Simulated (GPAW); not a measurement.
Computed results, one entry a study.

```
WS2 (2H monolayer): G0W0 with GPAW, start to end
1.0
     3.12241    0.00000    0.00000
    -1.56120    2.70408    0.00000
     0.00000    0.00000   14.50000
W S
1 2
Direct
  0.33333 0.66667 0.50000
  0.66667 0.33333 0.60754
  0.66667 0.33333 0.39246
# method: DFT, LDA, plane waves, PAW (and 1 further level or step)
# program: GPAW 26.7.0
# settings of one run: cutoff 550 eV, GPAW PAW setups 1.2.1 data release, 9×9×1 k-mesh
# cost: 4 runs, 3.5 min in all on 4 MPI ranks of Arm Neoverse V1, shared host (the runs of this entry)
# notes: Values taken over the cell’s volume include its vacuum. The start is a generated structure, not a measured one. Limits: no spin-orbit coupling. The calculation has static nuclei and no excitons; a measured gap holds zero-point and thermal motion, which mostly lowers it. A miss this large is more than these effects usually give: the weak screening of a free sheet binds excitons tightly, and optical edges lie far under the quasiparticle gap. With atoms this heavy the missing spin-orbit coupling can matter too. Bands and cutoff are finite, so the gap is not at the basis limit. The miss can reach some tenths of an eV and take either sign; the mesh is an error of its own.
# LDA gap: 2.00 eV, direct
# G0W0 gap on the mesh: 3.09 eV
# GW settings: 9×9×1 mesh, 92 bands, screening to 48 eV, full frequency, Hilbert transform
# known limits: not at the basis limit; no spin-orbit coupling
```

[Paths, hosts, dates, memory and timing lines, banners, echoed tables and standing remarks are left out of the program output.]

[Logs are printed without paths, hosts, clocks, repeated set-up lines and the standing remarks that a program may print on its own settings, such as how far it seeks lower states.]

[Runs of the session that timed out or met a known fault of the program may be left out.]

[Hosts, paths, dates, database ids (printed as entryN), source tags and the programs' standing remarks are cut or masked in the printed files.]
